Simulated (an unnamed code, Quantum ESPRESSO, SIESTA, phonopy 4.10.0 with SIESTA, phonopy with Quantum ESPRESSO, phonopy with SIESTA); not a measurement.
# Li3OF (Pm-3m): converging finite-displacement phonons, part 3 of 3

Which setting is enough for the force constants of Li3OF (Pm-3m)?

Quantum ESPRESSO 7.5; DFT LDA, plane waves, GBRV ultrasoft pseudopotentials (first level; the others are named where they enter).

So far, highest optical zone-centre mode (no LO-TO term) (cm⁻¹): step 5 (force constants by phonopy, Quantum ESPRESSO LDA (own cell)) 809; step 7 (force constants by phonopy, k mesh 8×8×8) 810; step 10 (force constants by phonopy, k mesh 2×2×2) 781; step 13 (force constants by phonopy, k mesh 3×3×3) 814; step 16 (from forces to phonons, k mesh 4×4×4) 808.

The structure was built from a prototype and need not be the compound's stable phase.

## Step 17: The two compared: Quantum ESPRESSO LDA GBRV ultrasoft 45 (own cell) and SIESTA LDA DZP, k 4x4x4

Worked out from the results:

```
root-mean-square difference : 66.16 cm⁻¹
largest difference          : 132.2 cm⁻¹
```

Optical modes, paired by symmetry label. Frequencies side by side, by row:

```
q (reciprocal lattice)  mode  Quantum ESPRESSO LDA GBRV ultrasoft 45 (own cell) (cm⁻¹)  SIESTA LDA DZP, k 4x4x4 (cm⁻¹)
                 0 0 0     1                                                    -194.3                          -190.9
                 0 0 0     2                                                    -194.3                          -190.9
                 0 0 0     3                                                    -194.3                          -190.9
                 0 0 0     4                                                    -81.65                          -213.9
                 0 0 0     5                                                    -81.65                          -213.9
                 0 0 0     6                                                    -81.65                          -213.9
                 0 0 0    10                                                     407.4                           409.4
                 0 0 0    11                                                     407.4                           409.4
                 0 0 0    12                                                     407.4                           409.4
                 0 0 0    13                                                     808.9                           807.6
                 0 0 0    14                                                     808.9                           807.6
                 0 0 0    15                                                     808.9                           807.6
```

The largest difference on the solved modes is 132.2 cm⁻¹, 16 % of the first level's highest frequency, on a mode that goes from 82i to 214i cm⁻¹.

## Step 18: Forces on displaced atoms, k mesh 6×6×6

forces.py

```python
import os
import numpy as np
from ase.io import read, write
from ase.units import Rydberg
from ase.calculators.siesta import Siesta
from ase.calculators.siesta.parameters import Species
from glob import glob

def calculator(label):
    return Siesta(label='siesta', directory=label, command='mpirun -n 2 siesta < PREFIX.fdf > PREFIX.out', xc='PW92', basis_set='DZP',
                  energy_shift=0.02 * Rydberg, mesh_cutoff=800 * Rydberg, spin='non-polarized', pseudo_path=os.path.abspath('pseudo'), symlink_pseudos=True,
                  species=[Species(symbol=e, basis_set='DZP', pseudopotential=e + '.psml') for e in ['F', 'O', 'Li']],
                  fdf_arguments={'kgrid.MonkhorstPack': ['6 0 0 0.0', '0 6 0 0.0', '0 0 6 0.0'], 'SCF.DM.Tolerance': 1e-6, 'MaxSCFIterations': 200, 'SCF.MustConverge': True,
                                 'ElectronicTemperature': '0.01 eV', 'SCF.Mixer.Weight': 0.2, 'SCF.Mixer.History': 8, 'Diag.ParallelOverK': True, 'PAO.Polarization.NonPerturbative': True,
                                 'Grid.CellSampling': ['0.5 0.5 0.0', '0.5 0.0 0.5', '0.0 0.5 0.5']})

forces = []
for name in sorted(glob('POSCAR-*')):
    atoms = read(name, format='vasp')
    atoms.calc = calculator(name.replace('POSCAR', 'disp'))
    forces.append(atoms.get_forces())
    print(name, 'energy', round(atoms.get_potential_energy(), 6), 'eV  largest force', round(float(abs(forces[-1]).max()), 5), 'eV/A', flush=True)
np.save('forces.npy', np.array(forces))
```

POSCAR

```
F  O  Li
 1.0000000000000000
     3.5841970000000010    0.0000000000000000    0.0000000000000000
     0.0000000000000000    3.5841970000000010    0.0000000000000000
     0.0000000000000000    0.0000000000000000    3.5841970000000010
 F   O   Li 
   1   1   3
Direct
  0.0000000000000000  0.0000000000000000  0.0000000000000000
  0.5000000000000000  0.5000000000000000  0.5000000000000000
  0.5000000000000000  0.5000000000000000  0.0000000000000000
  0.5000000000000000  0.0000000000000000  0.5000000000000000
  0.0000000000000000  0.5000000000000000  0.5000000000000000
```

displace.py

```python
import phonopy
from phonopy.interface.calculator import read_crystal_structure, write_supercells_with_displacements

cell, info = read_crystal_structure('POSCAR', interface_mode='vasp')
ph = phonopy.Phonopy(cell, supercell_matrix=[1, 1, 1], primitive_matrix='P')
ph.generate_displacements(distance=0.02)
write_supercells_with_displacements('vasp', ph.supercell, ph.supercells_with_displacements)
ph.save('phonopy_disp.yaml')
print(len(ph.supercells_with_displacements), 'displaced supercells of', len(ph.supercell), 'atoms')
```

On the command line:

```sh
> python displace.py
> python forces.py
```

Log:

```text
POSCAR-001 energy -1702.922046 eV  largest force 0.04044 eV/A
POSCAR-002 energy -1702.919405 eV  largest force 0.26063 eV/A
POSCAR-003 energy -1702.920678 eV  largest force 0.18759 eV/A
```

The largest force components lie between 0.040 and 0.26 eV/Å.

## Step 19: From forces to phonons, k mesh 6×6×6

phonons.py

```python
import numpy as np
import phonopy

ph = phonopy.load('phonopy_disp.yaml', produce_fc=False, is_nac=False)
f = np.load('forces.npy')
ph.forces = f - f.mean(axis=1, keepdims=True)
ph.produce_force_constants()
ph.symmetrize_force_constants()
ph.run_qpoints([[0, 0, 0]])
print('THz', np.round(ph.qpoints.frequencies[0], 3))
ph.set_irreps([0, 0, 0], degeneracy_tolerance=0.05)
ph.show_irreps()
```

On the command line:

```sh
> python phonons.py
```

Log:

```text
THz [-6.214 -6.214 -6.214 -5.702 -5.702 -5.702 -0.    -0.     0.    12.299
 12.299 12.299 24.275 24.275 24.275]

-------------------------------
  Irreducible representations
-------------------------------
q-point: [0. 0. 0.]
Point group: m-3m
Point group at q-point: m-3m

Original rotation matrices:

     1         2         3         4         5         6
 --------  --------  --------  --------  --------  --------
  1  0  0  -1  0  0   0 -1  0   0  1  0  -1  0  0   1  0  0
  0  1  0   0 -1  0   1  0  0  -1  0  0   0 -1  0   0  1  0
  0  0  1   0  0 -1   0  0  1   0  0 -1   0  0  1   0  0 -1

     7         8         9        10        11        12
 --------  --------  --------  --------  --------  --------
[...]
13        14        15        16        17        18
 --------  --------  --------  --------  --------  --------
[...]
37        38        39        40        41        42
[...]
43        44        45        46        47        48
[...]
Transformation matrix:

 1.000  0.000  0.000
 0.000  1.000  0.000
[...]
C2        sgd       C3        S6        C4        S4
[...]
C3        S6        C2        sgd       C3        S6
[...]
C4        S4        C3        S6        C4        S4
[...]
C3        S6        C2        sgd       C3        S6
 --------  --------  --------  --------  --------  --------
[...]
C2        sgd       C3        S6        C4        S4
 --------  --------  --------  --------  --------  --------
[...]
0  0 -1   0  0  1   0  0 -1   0  0  1   0  0 -1   0  0  1
  0 -1  0   0  1  0  -1  0  0   1  0  0   0  1  0   0 -1  0

Character table:

  1 (  -6.214): T2u
    ( 3,   0.0) ( 3, 180.0) ( 1, 180.0) ( 1,   0.0) ( 1, 180.0) ( 1,   0.0)
    ( 1, 180.0) ( 1,   0.0) ( 1, 180.0) ( 1,   0.0) ( 1,   0.0) ( 1, 180.0)
    ( 1, 180.0) ( 1,   0.0) ( 1,   0.0) ( 1, 180.0) ( 0,   0.0) ( 0,   0.0)
[...]
4 (  -5.702): T1u
[...]
7 (  -0.000): T1u
[...]
10 (  12.299): T1u
[...]
13 (  24.275): T1u
[...]
( 0,   0.0) ( 0,   0.0) ( 1, 180.0) ( 1,   0.0) ( 0,   0.0) ( 0,   0.0)
    ( 1, 180.0) ( 1,   0.0) ( 0,   0.0) ( 0,   0.0) ( 1,   0.0) ( 1, 180.0)
```

The highest optical mode goes from 808.9 cm⁻¹ in the first run to 809.7 cm⁻¹ in the same cell.

## Step 20: The two compared: Quantum ESPRESSO LDA GBRV ultrasoft 45 (own cell) and SIESTA LDA DZP, k 6x6x6

Numbers from this step:

- root-mean-square difference: 62.87 cm⁻¹
- largest difference: 125.6 cm⁻¹

Optical modes, paired by symmetry label. Frequencies side by side, by row:

```
q (reciprocal lattice)  mode  Quantum ESPRESSO LDA GBRV ultrasoft 45 (own cell) (cm⁻¹)  SIESTA LDA DZP, k 6x6x6 (cm⁻¹)
                 0 0 0     1                                                    -194.3                          -190.2
                 0 0 0     2                                                    -194.3                          -190.2
                 0 0 0     3                                                    -194.3                          -190.2
                 0 0 0     4                                                    -81.65                          -207.3
                 0 0 0     5                                                    -81.65                          -207.3
                 0 0 0     6                                                    -81.65                          -207.3
                 0 0 0    10                                                     407.4                           410.2
                 0 0 0    11                                                     407.4                           410.2
                 0 0 0    12                                                     407.4                           410.2
                 0 0 0    13                                                     808.9                           809.7
                 0 0 0    14                                                     808.9                           809.7
                 0 0 0    15                                                     808.9                           809.7
```

The largest difference on the solved modes is 125.6 cm⁻¹, 16 % of the first level's highest frequency, on a mode that goes from 82i to 207i cm⁻¹.

## Step 21: All levels side by side

Results are set side by side.

Optical modes at the zone centre, no LO-TO term. Levels:

```
                                            level  volume (Å³/atom)  highest (cm⁻¹)  median (cm⁻¹)  lowest optical (cm⁻¹)  imaginary modes
Quantum ESPRESSO LDA GBRV ultrasoft 45 (own cell)             9.209           808.9          162.9                 -194.3                6
                          SIESTA LDA DZP, k 8x8x8             9.209             810          110.1                 -207.7                6
                          SIESTA LDA DZP, k 2x2x2             9.209           781.4           82.7                 -287.2                6
                          SIESTA LDA DZP, k 3x3x3             9.209           813.5          112.5                 -213.2                6
                          SIESTA LDA DZP, k 4x4x4             9.209           807.6          109.2                 -213.9                6
                          SIESTA LDA DZP, k 6x6x6             9.209           809.7            110                 -207.3                6
```

The highest mode spans 781.4 to 813.5 cm⁻¹ over the rows.

## Step 22: Outcome

```
space group after relaxation                                                       : Pm-3m
highest and lowest optical mode, Quantum ESPRESSO LDA GBRV ultrasoft 45 (own cell) : 809 and -194 cm⁻¹
highest and lowest optical mode, SIESTA LDA DZP, k 8x8x8                           : 810 and -208 cm⁻¹
highest and lowest optical mode, SIESTA LDA DZP, k 2x2x2                           : 781 and -287 cm⁻¹
highest and lowest optical mode, SIESTA LDA DZP, k 3x3x3                           : 814 and -213 cm⁻¹
highest and lowest optical mode, SIESTA LDA DZP, k 4x4x4                           : 808 and -214 cm⁻¹
highest and lowest optical mode, SIESTA LDA DZP, k 6x6x6                           : 810 and -207 cm⁻¹
highest optical zone-centre mode (no LO-TO term) (first level)                     : 808.9 cm⁻¹
```

Beside k 8x8x8, k 3x3x3, k 4x4x4 and k 6x6x6 hold all modes within the tolerance of 8 cm⁻¹, while k 2x2x2 moves one by 79.6 cm⁻¹. Against the plane-wave reference k 8x8x8 misses by 7.8 % of its highest frequency (root mean square), an offset that the series doesn't resolve (program, basis, potentials). With Quantum ESPRESSO LDA the optical modes of Li3OF at the zone centre run from 194i to 809 cm⁻¹, so the structure is a saddle point at this level. Without the LO-TO term the highest polar mode is the transverse one. Every level has imaginary modes at the zone centre, so this structure is a saddle point. All members share one cell. These are harmonic frequencies at zero temperature: anharmonic shifts and linewidths and thermal expansion are left out. The unnamed code's run uses PAW files made for PBE under another functional. The structure is a hypothetical one, built on a prototype.

[Host names and launcher messages were left out of these logs when they were recorded.]

[Logs are printed without paths, hosts, clocks, repeated set-up lines and the standing remarks that a program may print on its own settings, such as how far it seeks lower states.]

[Hosts, paths, dates, database ids (printed as entryN), source tags and the programs' standing remarks are cut or masked in the printed files.]
